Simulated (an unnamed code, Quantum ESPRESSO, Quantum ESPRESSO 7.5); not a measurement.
# Cr(110), 4 layers, one monolayer of Cl on longbridge sites against a metal electrode

Aim: potential against charge for Cr(110), 4 layers, one monolayer of Cl on longbridge sites facing a metal electrode, and the capacitance that follows.

Main program and level: Quantum ESPRESSO 7.5; plane-wave DFT, PBE, GBRV ultrasoft pseudopotentials (geometry by the unnamed code with PAW datasets; geometry under PBE).

## (1) The structure

The cell holds 5 atoms: 4 Cr and 1 Cl. Its edges and angles: a = 2.494 Å, b = 2.494 Å, c = 24.109 Å, α = 90.0°, β = 90.0°, γ = 70.5°. It derives from Cr. Vacuum lies along c.

This run has no spin polarisation, although Cr can carry a moment. A spin-polarised state was not tried and may lie lower.

## (2) Relaxation with the unnamed code

The geometry comes first, from a plane-wave PAW code, so that the later runs on this slab share one structure.

Contents of input.yaml:

```yaml
crystal:
  lattice:
    - [2.0364675298, -1.44, 0.0]
    - [2.0364675298, 1.44, 0.0]
    - [0.0, 0.0, 24.1094025895]
  atoms:
    - { symbol: Cr, position: [0.0, 0.0, 0.3235252293] }
    - { symbol: Cr, position: [0.5, 0.5, 0.4079930016] }
    - { symbol: Cr, position: [0.0, 0.0, 0.492460774] }
    - { symbol: Cr, position: [0.5, 0.5, 0.5769285464] }
    - { symbol: Cl, position: [0.0, 0.0, 0.6570833921] }
kpoints:
  mp_grid: { grid: [12, 12, 1] }
hamiltonian:
  xc: pbe
scf:
  occupations: { method: fermi_dirac, width: 0.1 }
  convergence: { dr2_threshold: 1.0e-08 }
efield:
  axis: 3
  dipole_correction: true
  ramp_position: 0.97
  ramp_width: 0.04
relax:
  f_tol: 0.01
  constraints: [{ sites: [0, 1] }]
output:
  write_potential: true
  write_density: true
  volumetric_format: npy
```

Started as:

```console
> dft run input.yaml --threads 4 --pin off --max-ram 8192MiB --backend cpu --events-out ev --progress --plain --runs-dir out
```

Numbers of over 12 decimals in the logs are rounded to 6 here.

Log:

```text
Engine: dft, aarch64-unknown-linux-gnu
Pseudopotentials: kind: paw
Pseudopotential: Cr, paw, valence charge 14, recommended cutoff 420 eV (normal), Cr.paw
Pseudopotential: Cl, paw, valence charge 7, recommended cutoff 420 eV (normal), Cl.paw
Functional definition: PBE
  parameter kappa = 0.804
  parameter beta = 0.066725
  exchange = pbe_x(kappa = kappa, mu = beta*pi^2/3)
  correlation = pbe_c(beta = beta)
Crystal: 5 atoms, lattice volume = 141.402 Å³
Basis set: ecut = 420 eV, 2751 PW (Γ), exchange–correlation on 36×36×324 points (8 copies of the dense FFT grid, shifted against one another)
Bands: 38, of which v1, the nominal top of the filled ones, is band 32 counted from 1 (31 counted from 0)
Symmetry: 4 space group operations
Space group: Cmm2 (ITA 35), of the structure as read, at distance tolerance 5.2e-5 Å
k-points: 43 of 144
Non-local potential: Cr, projectors of the file, l = 0: 3, l = 1: 2, l = 2: 3, l = 3: 1
Non-local potential: Cl, projectors of the file, l = 0: 2, l = 1: 2, l = 2: 2
PAW form: soft (Blöchl's): semilocal exchange-correlation on the pseudo side does not see the compensation charge
PAW one-centre angular grid: Cr, 590 points (default); XC on 64 Gauss nodes
PAW one-centre angular grid: Cl, 110 points (default); XC on 64 Gauss nodes
Initial density: superposition of atomic densities (neutral atoms: chi_scale 0, normalization atom), corrected by the library's trained network
Initial wavefunctions: pseudopotential atomic-orbital guess
Functional: x = pbe(κ = 0.804, μ = 0.219515), c = pbe(β = 0.066725)
SCF iter   1: F=—  HF=-14587.810551 eV  |F-HF|=—  |Δ(HF+E_count)|=         —  Δρ=1.69e-2  dr2=4.55e0  ethr=1.77e-3  p=0.011 e·Å  D=1.35e-2 V/Å  ΔV_dip=-0.33 eV  dr2_dipole=1.71e0  V_vac-E_F(+/−)=3.92/4.25 eV  ⟨swp⟩=9.3  Hψ=16683  notcnv=0
efield: sawtooth ramp at fractional position 0.9700 (set: `efield.ramp_position`, or a place that a band, a saddle search or an elastic batch's reference lends), width 0.0400; the density the first Hamiltonian is built on has a dipole p = 0.011 e·Å; the dipole correction subtracts the counter field D = 1.35e-2 V/Å, which shifts the + side's vacuum level by -0.33 eV against the − side's; the planar-averaged density in the ramp window peaks in size at 4.0e-5 e/Å³
automatic band count: the SCF goes on with 44 bands, as 38 were too few: the levels above may hold too much charge
preconditioner: auto → LDOS  [metal: Δε(μ)=0.017 eV  Ē_g=5.616 eV  σ=0.100 eV  W_gap=0.04  n_scr=18 (ndim 8)  ℏωp=17.4 eV  f_vac=0.530  D(μ)=5.61/eV (n_scr^D=24)  β→1.0]
SCF iter   2: F=—  HF=-14587.767884 eV  |F-HF|=—  |Δ(HF+E_count)|=   4.27e-2  Δρ=4.81e-3  dr2=9.90e-2  ethr=1.77e-3  p=0.024 e·Å  D=3.08e-2 V/Å  ΔV_dip=-0.74 eV  dr2_dipole=1.45e-2  V_vac-E_F(+/−)=4.00/4.74 eV  ⟨swp⟩=2.0  Hψ=2589  notcnv=0
SCF iter   3: F=—  HF=-14587.766242 eV  |F-HF|=—  |Δ(HF+E_count)|=   1.64e-3  Δρ=3.77e-3  dr2=2.04e-2  ethr=1.57e-4  p=0.025 e·Å  D=3.17e-2 V/Å  ΔV_dip=-0.76 eV  dr2_dipole=1.21e-4  V_vac-E_F(+/−)=4.04/4.80 eV  ⟨swp⟩=2.2  Hψ=3172  notcnv=0
SCF iter   4: F=—  HF=-14587.762137 eV  |F-HF|=—  |Δ(HF+E_count)|=   4.11e-3  Δρ=5.58e-4  dr2=7.07e-4  ethr=3.23e-5  p=0.025 e·Å  D=3.22e-2 V/Å  ΔV_dip=-0.78 eV  dr2_dipole=8.67e-7  V_vac-E_F(+/−)=4.02/4.80 eV  ⟨swp⟩=2.7  Hψ=3218  notcnv=0
SCF iter   5: F=—  HF=-14587.762134 eV  |F-HF|=—  |Δ(HF+E_count)|=   2.82e-6  Δρ=2.26e-4  dr2=1.73e-4  ethr=1.12e-6  p=0.026 e·Å  D=3.33e-2 V/Å  ΔV_dip=-0.80 eV  dr2_dipole=2.60e-6  V_vac-E_F(+/−)=4.03/4.83 eV  ⟨swp⟩=2.7  Hψ=2887  notcnv=0
SCF iter   6: F=—  HF=-14587.762139 eV  |F-HF|=—  |Δ(HF+E_count)|=   4.76e-6  Δρ=1.85e-4  dr2=9.84e-5  ethr=2.74e-7  p=0.027 e·Å  D=3.43e-2 V/Å  ΔV_dip=-0.83 eV  dr2_dipole=2.56e-5  V_vac-E_F(+/−)=4.03/4.86 eV  ⟨swp⟩=2.1  Hψ=2449  notcnv=0
SCF iter   7: F=—  HF=-14587.762074 eV  |F-HF|=—  |Δ(HF+E_count)|=   6.52e-5  Δρ=2.91e-5  dr2=4.55e-6  ethr=1.56e-7  p=0.027 e·Å  D=3.46e-2 V/Å  ΔV_dip=-0.83 eV  dr2_dipole=2.33e-6  V_vac-E_F(+/−)=4.03/4.86 eV  ⟨swp⟩=1.3  Hψ=1936  notcnv=0
SCF iter   8: F=—  HF=-14587.762066 eV  |F-HF|=—  |Δ(HF+E_count)|=   7.16e-6  Δρ=1.79e-5  dr2=7.13e-7  ethr=7.22e-9  p=0.027 e·Å  D=3.49e-2 V/Å  ΔV_dip=-0.84 eV  dr2_dipole=2.29e-8  V_vac-E_F(+/−)=4.03/4.87 eV  ⟨swp⟩=2.1  Hψ=2677  notcnv=0
SCF iter   9: F=—  HF=-14587.762067 eV  |F-HF|=—  |Δ(HF+E_count)|=   1.58e-7  Δρ=7.03e-6  dr2=1.33e-7  ethr=1.13e-9  p=0.027 e·Å  D=3.49e-2 V/Å  ΔV_dip=-0.84 eV  dr2_dipole=2.24e-9  V_vac-E_F(+/−)=4.03/4.87 eV  ⟨swp⟩=2.1  Hψ=2645  notcnv=0
SCF iter  10: F=—  HF=-14587.762067 eV  |F-HF|=—  |Δ(HF+E_count)|=   4.18e-8  Δρ=3.95e-6  dr2=2.40e-8  ethr=2.11e-10  p=0.027 e·Å  D=3.49e-2 V/Å  ΔV_dip=-0.84 eV  dr2_dipole=1.09e-10  V_vac-E_F(+/−)=4.03/4.87 eV  ⟨swp⟩=2.4  Hψ=2925  notcnv=0
SCF iter  11: F=-14587.762067 eV  HF=-14587.762067 eV  |F-HF|=8.55e-10  |Δ(HF+E_count)|=   4.25e-9  Δρ=8.68e-7  dr2=2.72e-9  ethr=1.59e-11  p=0.027 e·Å  D=3.49e-2 V/Å  ΔV_dip=-0.84 eV  dr2_dipole=5.51e-10  V_vac-E_F(+/−)=4.03/4.87 eV  ⟨swp⟩=9.2  Hψ=11316  notcnv=0
SCF 1 converged in 11 iterations: F = -14587.762067 eV  dr2 = 2.72e-9
  greatest PAW one-centre occupation: 1.000 electrons in one spin orbital (limit 2), on the Cr atom at site 1 (counted from 0), in its partial waves of l = 0
relax step   1: F+E_penalty+E_count = -14587.76206665 eV  Δ(F+E_penalty+E_count) = +0.000e0 eV  max|allowed force component| = 4.265e-1 eV/Å  Δτ_max = 0.0000 Å  (11 SCF iters, accepted)
Bands: 44, of which v1, the nominal top of the filled ones, is band 32 counted from 1 (31 counted from 0)
Initial density: handed on by an earlier stage of this run
Initial wavefunctions: those handed on with the density
iter 1 solved again at ethr=1.28e-3 eV; its pass at ethr=3.10e-3 eV (dr2=8.05e-1 eV) is discarded
SCF iter   1: F=—  HF=-14587.800633 eV  |F-HF|=—  |Δ(HF+E_count)|=         —  Δρ=1.10e-2  dr2=7.43e-1  ethr=1.28e-3  p=0.027 e·Å  D=3.49e-2 V/Å  ΔV_dip=-0.84 eV  dr2_dipole=1.52e-1  V_vac-E_F(+/−)=4.02/4.86 eV  ⟨swp⟩=1.0  Hψ=6465  notcnv=0
efield: sawtooth ramp at fractional position 0.9700 (set: `efield.ramp_position`, or a place that a band, a saddle search or an elastic batch's reference lends), width 0.0400; the density the first Hamiltonian is built on has a dipole p = 0.027 e·Å; the dipole correction subtracts the counter field D = 3.49e-2 V/Å, which shifts the + side's vacuum level by -0.84 eV against the − side's; the planar-averaged density in the ramp window peaks in size at 1.4e-6 e/Å³
[...]
SCF iter   3: F=—  HF=-14587.785107 eV  |F-HF|=—  |Δ(HF+E_count)|=   8.14e-4  Δρ=1.75e-3  dr2=4.77e-3  ethr=2.48e-5  p=0.026 e·Å  D=3.32e-2 V/Å  ΔV_dip=-0.80 eV  dr2_dipole=4.06e-6  V_vac-E_F(+/−)=4.07/4.87 eV  ⟨swp⟩=3.1  Hψ=3932  notcnv=0
SCF iter   4: F=—  HF=-14587.784186 eV  |F-HF|=—  |Δ(HF+E_count)|=   9.21e-4  Δρ=4.17e-4  dr2=7.82e-4  ethr=7.56e-6  p=0.026 e·Å  D=3.37e-2 V/Å  ΔV_dip=-0.81 eV  dr2_dipole=8.80e-5  V_vac-E_F(+/−)=4.06/4.87 eV  ⟨swp⟩=2.0  Hψ=2472  notcnv=0
SCF iter   5: F=—  HF=-14587.784136 eV  |F-HF|=—  |Δ(HF+E_count)|=   4.98e-5  Δρ=1.10e-4  dr2=5.65e-5  ethr=1.24e-6  p=0.026 e·Å  D=3.38e-2 V/Å  ΔV_dip=-0.82 eV  dr2_dipole=6.60e-6  V_vac-E_F(+/−)=4.05/4.87 eV  ⟨swp⟩=1.9  Hψ=2170  notcnv=0
SCF iter   6: F=—  HF=-14587.784084 eV  |F-HF|=—  |Δ(HF+E_count)|=   5.17e-5  Δρ=3.51e-5  dr2=4.92e-6  ethr=8.98e-8  p=0.026 e·Å  D=3.38e-2 V/Å  ΔV_dip=-0.81 eV  dr2_dipole=5.43e-7  V_vac-E_F(+/−)=4.05/4.87 eV  ⟨swp⟩=2.1  Hψ=2837  notcnv=0
SCF iter   7: F=—  HF=-14587.784067 eV  |F-HF|=—  |Δ(HF+E_count)|=   1.68e-5  Δρ=1.02e-5  dr2=6.19e-7  ethr=7.81e-9  p=0.026 e·Å  D=3.38e-2 V/Å  ΔV_dip=-0.82 eV  dr2_dipole=1.40e-10  V_vac-E_F(+/−)=4.05/4.87 eV  ⟨swp⟩=2.0  Hψ=2645  notcnv=0
SCF iter   8: F=—  HF=-14587.784068 eV  |F-HF|=—  |Δ(HF+E_count)|=   9.08e-8  Δρ=2.74e-6  dr2=2.82e-8  ethr=9.82e-10  p=0.026 e·Å  D=3.38e-2 V/Å  ΔV_dip=-0.82 eV  dr2_dipole=1.28e-10  V_vac-E_F(+/−)=4.05/4.87 eV  ⟨swp⟩=2.0  Hψ=2420  notcnv=0
SCF iter   9: F=-14587.784068 eV  HF=-14587.784068 eV  |F-HF|=5.41e-9  |Δ(HF+E_count)|=   6.18e-9  Δρ=9.76e-7  dr2=2.58e-9  ethr=1.59e-11  p=0.026 e·Å  D=3.38e-2 V/Å  ΔV_dip=-0.82 eV  dr2_dipole=3.49e-11  V_vac-E_F(+/−)=4.05/4.87 eV  ⟨swp⟩=10.0  Hψ=12067  notcnv=0
SCF 3 converged in 9 iterations: F = -14587.784068 eV  dr2 = 2.58e-9
relax step   3: F+E_penalty+E_count = -14587.78406759 eV  Δ(F+E_penalty+E_count) = -3.633e-3 eV  max|allowed force component| = 6.483e-2 eV/Å  Δτ_max = 0.0435 Å  (9 SCF iters, accepted)
[...]
relax step   4: F+E_penalty+E_count = -14587.78467152 eV  Δ(F+E_penalty+E_count) = -6.039e-4 eV  max|allowed force component| = 3.599e-2 eV/Å  Δτ_max = 0.0180 Å  (7 SCF iters, accepted)
SCF iter   1: F=—  HF=-14587.784868 eV  |F-HF|=—  |Δ(HF+E_count)|=         —  Δρ=6.61e-4  dr2=2.99e-3  ethr=9.39e-7  p=0.026 e·Å  D=3.30e-2 V/Å  ΔV_dip=-0.79 eV  dr2_dipole=6.90e-4  V_vac-E_F(+/−)=4.08/4.87 eV  ⟨swp⟩=2.7  Hψ=4245  notcnv=0
efield: sawtooth ramp at fractional position 0.9700 (set: `efield.ramp_position`, or a place that a band, a saddle search or an elastic batch's reference lends), width 0.0400; the density the first Hamiltonian is built on has a dipole p = 0.026 e·Å; the dipole correction subtracts the counter field D = 3.30e-2 V/Å, which shifts the + side's vacuum level by -0.79 eV against the − side's; the planar-averaged density in the ramp window peaks in size at 3.6e-6 e/Å³
preconditioner: auto → LDOS  [metal: Δε(μ)=0.008 eV  Ē_g=5.663 eV  σ=0.100 eV  W_gap=0.02  n_scr=18 (ndim 8)  ℏωp=17.4 eV  f_vac=0.534  D(μ)=5.48/eV (n_scr^D=20)  β→1.0]
SCF iter   2: F=—  HF=-14587.784816 eV  |F-HF|=—  |Δ(HF+E_count)|=   5.20e-5  Δρ=2.72e-4  dr2=2.25e-4  ethr=9.39e-7  p=0.025 e·Å  D=3.25e-2 V/Å  ΔV_dip=-0.78 eV  dr2_dipole=1.52e-6  V_vac-E_F(+/−)=4.08/4.87 eV  ⟨swp⟩=2.3  Hψ=3026  notcnv=0
SCF iter   3: F=—  HF=-14587.784807 eV  |F-HF|=—  |Δ(HF+E_count)|=   8.91e-6  Δρ=1.55e-4  dr2=5.23e-5  ethr=3.57e-7  p=0.026 e·Å  D=3.29e-2 V/Å  ΔV_dip=-0.79 eV  dr2_dipole=5.68e-7  V_vac-E_F(+/−)=4.08/4.87 eV  ⟨swp⟩=2.0  Hψ=2513  notcnv=0
SCF iter   4: F=—  HF=-14587.784747 eV  |F-HF|=—  |Δ(HF+E_count)|=   5.99e-5  Δρ=1.59e-5  dr2=1.23e-6  ethr=8.31e-8  p=0.026 e·Å  D=3.28e-2 V/Å  ΔV_dip=-0.79 eV  dr2_dipole=4.92e-8  V_vac-E_F(+/−)=4.08/4.87 eV  ⟨swp⟩=2.1  Hψ=2599  notcnv=0
SCF iter   5: F=—  HF=-14587.784743 eV  |F-HF|=—  |Δ(HF+E_count)|=   4.51e-6  Δρ=1.45e-5  dr2=5.68e-7  ethr=1.95e-9  p=0.026 e·Å  D=3.28e-2 V/Å  ΔV_dip=-0.79 eV  dr2_dipole=6.00e-9  V_vac-E_F(+/−)=4.08/4.87 eV  ⟨swp⟩=3.0  Hψ=3183  notcnv=0
SCF iter   6: F=—  HF=-14587.784743 eV  |F-HF|=—  |Δ(HF+E_count)|=   5.97e-8  Δρ=3.90e-6  dr2=5.67e-8  ethr=9.01e-10  p=0.026 e·Å  D=3.28e-2 V/Å  ΔV_dip=-0.79 eV  dr2_dipole=9.69e-9  V_vac-E_F(+/−)=4.08/4.87 eV  ⟨swp⟩=1.9  Hψ=2304  notcnv=0
SCF iter   7: F=-14587.784743 eV  HF=-14587.784743 eV  |F-HF|=2.58e-9  |Δ(HF+E_count)|=   1.69e-8  Δρ=9.58e-7  dr2=2.17e-9  ethr=1.59e-11  p=0.026 e·Å  D=3.28e-2 V/Å  ΔV_dip=-0.79 eV  dr2_dipole=6.81e-10  V_vac-E_F(+/−)=4.08/4.87 eV  ⟨swp⟩=10.1  Hψ=12137  notcnv=0
SCF 5 converged in 7 iterations: F = -14587.784743 eV  dr2 = 2.17e-9
relax step   5: F+E_penalty+E_count = -14587.78474275 eV  Δ(F+E_penalty+E_count) = -7.123e-5 eV  max|allowed force component| = 3.735e-3 eV/Å  Δτ_max = 0.0033 Å  (7 SCF iters, accepted)
NSCF: frozen V_eff on 43 k-points
the band table was solved once a step of the walk had ended and its energy, with any forces and stress, was formed, with the checks that follow a solve (8609 applications of the Hamiltonian). They found nothing against the state; the energy, forces and stress were not computed again (output.eigenvalues in the input reference)
SCF converged after 7 iterations
Free energy (F): -14587.784743 eV
Harris-Foulkes:  -14587.784743 eV  (|F-HF|=2.58e-9)
Internal energy: -14587.601759 eV  (E = F + TS)
E sigma→0 (E₀):  -14587.693251 eV
Entropy (-TS):   -0.182983 eV (-36.597 meV/atom)
Fermi energy:    5.019475 eV
Dipole field:    D = 0.032805 V/Å  (p = 0.025635 e·Å, saw-weighted, corrected)
Work function:   Φ+ = 4.0779 eV   Φ− = 4.8688 eV
Levels:          The Fermi level and band energies are counted from a zero that moves with the ramp; work functions are not
--- Per-component energies (eV) ---
  E_band       = -1408.043632
  E_kinetic    = 1538.934759
  E_local      = -99979.321462  (includes V_loc(G=0)·N_el)
  E_nonlocal   = 345.986703
  E_hartree    = 49239.166698
  E_xc         = -667.271690
  E_vxc        = -836.720300  (∫ρ·V_xc dr)
  E_paw        = -5439.942833  (= ΣΔE_a)
  E_vpaw       = -956.181581  (= ΣTr[D̂ρ^β])
  E_aug_tail   = 0.001571  (compensation charges beyond the density's cutoff)
  E_efield     = 0.000420  (sawtooth field / dipole correction)
  E_vefield    = 0.929263  (∫n·V_field dr)
  E_ewald      = 40374.844074
  E_smearing   = -0.182983  (= −TS)
  E_closure    = 0.000000  (closes the sum)
  Σ components = -14587.784743   (vs F -14587.784743, Δ=0.00e0)
--- Forces (eV/Å), atoms counted from 1 ---
  atom   1  Cr     0.00000000     0.00000000     0.69726478
  atom   2  Cr    -0.00000000     0.00000000    -0.69461535
  atom   3  Cr    -0.00000000     0.00000000    -0.00373511
  atom   4  Cr     0.00000000     0.00000000     0.00092335
  atom   5  Cl     0.00000000     0.00000000     0.00014936
  max |Σ_I F_I| component: 1.30e-5 eV/Å
--- Band table (eV; the first three rows and the last of 43) ---
  k-point 0: bands = [... 28 lower, 4.1177, 4.2772, 4.5650, 5.4344, 5.5471, 5.6593, 5.8769, 5.9219, ... 8 higher]
  k-point 1: bands = [... 28 lower, 4.0250, 4.2696, 4.6288, 5.0387, 5.4648, 5.5505, 5.7171, 5.8158, ... 8 higher]
  k-point 2: bands = [... 28 lower, 3.8651, 4.2704, 4.5357, 4.8253, 5.2708, 5.5067, 5.6430, 5.7395, ... 8 higher]
  k-point 42: bands = [... 28 lower, 4.0629, 5.2397, 5.2923, 5.5374, 5.8532, 6.0347, 6.8951, 6.9129, ... 8 higher]
--- Relaxed structure (5 steps of the walk, 5 accepted, 0 SCFs on fresh bases) ---
  F+E_penalty+E_count = -14587.78474275 eV   max|allowed force component| = 3.735e-3 eV/Å
  atoms:
    - { symbol: Cr, position: [0.0, 0.0, 0.3235252293] }
    - { symbol: Cr, position: [0.500000, 0.500000, 0.407993] }
    - { symbol: Cr, position: [-1.6113405709175383e-18, -1.6113405709175383e-18, 0.490826] }
    - { symbol: Cr, position: [0.500000, 0.500000, 0.572074] }
    - { symbol: Cl, position: [-3.564126868161654e-18, -3.564126868161654e-18, 0.653468] }
```

It took 35 s on 4 threads of Arm Neoverse V1, shared host; peak memory 0.56 GiB; 2.3 min of CPU time.

Relaxation path:

| step | energy less that of the first step (eV) | largest force component (eV/Å) |
| --- | --- | --- |
| 1 | 0.0000 | 0.4264 |
| 2 | -0.0184 | 0.2287 |
| 3 | -0.0220 | 0.0648 |
| 4 | -0.0226 | 0.0360 |
| 5 | -0.0227 | 0.0037 |

The atoms that moved most (Å):

| atom | dx | dy | dz | length |
| --- | --- | --- | --- | --- |
| Cr4 | 0.000 | 0.000 | -0.117 | 0.117 |
| Cl5 | 0.000 | 0.000 | -0.087 | 0.087 |
| Cr3 | 0.000 | 0.000 | -0.039 | 0.039 |

The relaxed structure:

```cif
data_structure
_symmetry_space_group_name_H-M 'P 1'
_symmetry_Int_Tables_number 1
_cell_length_a 2.4942
_cell_length_b 2.4942
_cell_length_c 24.1094
_cell_angle_alpha 90.000
_cell_angle_beta 90.000
_cell_angle_gamma 70.529
_cell_volume 141.40
loop_
_atom_site_label
_atom_site_type_symbol
_atom_site_fract_x
_atom_site_fract_y
_atom_site_fract_z
_atom_site_occupancy
Cr1 Cr 0.00000 0.00000 0.32353 1
Cr2 Cr 0.50000 0.50000 0.40799 1
Cr3 Cr 0.00000 0.00000 0.49083 1
Cr4 Cr 0.50000 0.50000 0.57207 1
Cl5 Cl 0.00000 0.00000 0.65347 1
```

The relaxation lowers the energy by 5 meV an atom. Held were the atoms numbered 1 and 2; the forces quoted are those on the free ones.

Read from the output:

```
free energy                     : -14587.7847 eV
energy at zero smearing         : -14587.6933 eV
smearing term TS                : 0.1830 eV
Fermi energy                    : 5.019 eV
symmetry operations             : 4
work function of the upper face : 4.078 eV
work function of the lower face : 4.869 eV
dipole along the normal         : 0.02563 e·Å
```

[end of part 1 of 6]

[Logs are printed without paths, hosts, clocks, repeated set-up lines and the standing remarks that a program may print on its own settings, such as how far it seeks lower states.]

[Hosts, paths, dates, database ids (printed as entryN), source tags and the programs' standing remarks are cut or masked in the printed files.]

[Maps of the electrostatic potential energy from the unnamed code leave out the sawtooth potential of an applied field or a dipole correction, so their vacuum need not be flat; planar profiles and work functions include it.]
